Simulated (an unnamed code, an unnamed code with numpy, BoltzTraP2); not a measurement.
## TiO2 (invented, CdI2 type): Seebeck coefficient, 300 K against p-type doping, fitted and tested on a withheld row

System: TiO2 (invented, CdI2 type), 1 Ti and 2 O in the cell, space group P-3m1. Cell as run: a = 2.977, b = 2.977, c = 4.634 Å, angles 90.0, 90.0, 120.0°, 3 atoms. From the study “TiO2 (invented, CdI2 type): band edges, effective masses and transport”.

Method: DFT PBE+D4, scalar-relativistic, plane waves, PAW (unnamed code). Settings shared by all rows: cutoff 420 eV. Semilocal functionals usually give gaps that are too small, and light masses that are too light along with them. The structure was built on a prototype and is not known to exist; its stability against other structures was not tested.

Boltzmann transport in rigid bands with a constant relaxation time, without phonon drag. Mean of the diagonal.

The table, with one value held back:

| p-type doping (cm⁻³) | Seebeck coefficient, 300 K (μV/K) |
| --- | --- |
| 1.000e17 | 948.0 |
| 1.000e18 | 749.5 |
| 3.000e18 | 654.9 |
| 1.000e19 | 551.2 |
| 3.000e19 | 456.7 |
| 1.000e20 | 353.6 |
| 3.000e20 | ? |
| 1.000e21 | 163.3 |

Q: Fit the rows given and predict the Seebeck coefficient, 300 K at p-type doping = 3.000e20 cm⁻³.

**Law.** For a non-degenerate semiconductor the Seebeck coefficient moves by (k/e) ln 10 = 198 μV/K for each decade of carriers, a straight line in log10 n. Only rows with |S| over 200 μV/K (a picked bound, near the onset of degeneracy) and past any maximum of |S| are used. In symbols, S = c0 + c1 log10 n, with Seebeck coefficient, 300 K in μV/K.

**Fit.** Least squares on 6 rows: the means are 18.659 for log10 n and 618.983 for the value; the sums about the means are Sxx = 5.80337 and Sxy = -1150.13. So c1 = Sxy/Sxx = -198.183 and c0 = 618.983 − c1 × 18.659 = 4316.87.

| p-type doping (cm⁻³) | log10 n | computed | fit | computed − fit |
| --- | --- | --- | --- | --- |
| 1.000e17 | 17 | 948.0 | 947.76 | 0.24 |
| 1.000e18 | 18 | 749.5 | 749.58 | -0.08 |
| 3.000e18 | 18.477 | 654.9 | 655.04 | -0.14 |
| 1.000e19 | 19 | 551.2 | 551.39 | -0.19 |
| 3.000e19 | 19.477 | 456.7 | 456.86 | -0.16 |
| 1.000e20 | 20 | 353.6 | 353.21 | 0.39 |

The slope is -198 μV/K a decade, 100 % of the non-degenerate 198.

**Prediction.** At p-type doping = 3.000e20 cm⁻³, log10 n = 20.477, so the law predicts 258.68 μV/K. The computed value is 260.8 μV/K, 2.12 above the prediction (0.8 % of it). The row lies beyond the fitted rows, so this is an extrapolation. The miss is 9.5 times the rms residual of the fit, 0.22.

Wall times in the study that this comes from, which may hold more runs than are used here (unnamed code, PBE+D4, TiO2, 3 atoms, cutoff 420 eV), all on 2 threads of Intel Xeon 6975P-C (Granite Rapids), shared host:

| run | k-mesh | dense mesh | runs | wall time |
| --- | --- | --- | --- | --- |
| SCF | 9×9×4 | – | 1 | 1.4 s |
| cell relaxation | 9×9×4 | – | 1 | 5 s |
| cell relaxation | 9×9×6 | – | 2 | 3.2 to 4.3 s each |
| SCF, dense-mesh levels and bands, from a saved state | 9×9×6 | 18×18×10 | 1 | 2.8 s |
| SCF and states at listed k-points, from a saved state | 9×9×6 | – | 2 | 0.79 to 1.9 s each |

[Hosts, paths, dates, database ids (printed as entryN), source tags and the programs' standing remarks are cut or masked in the printed files.]
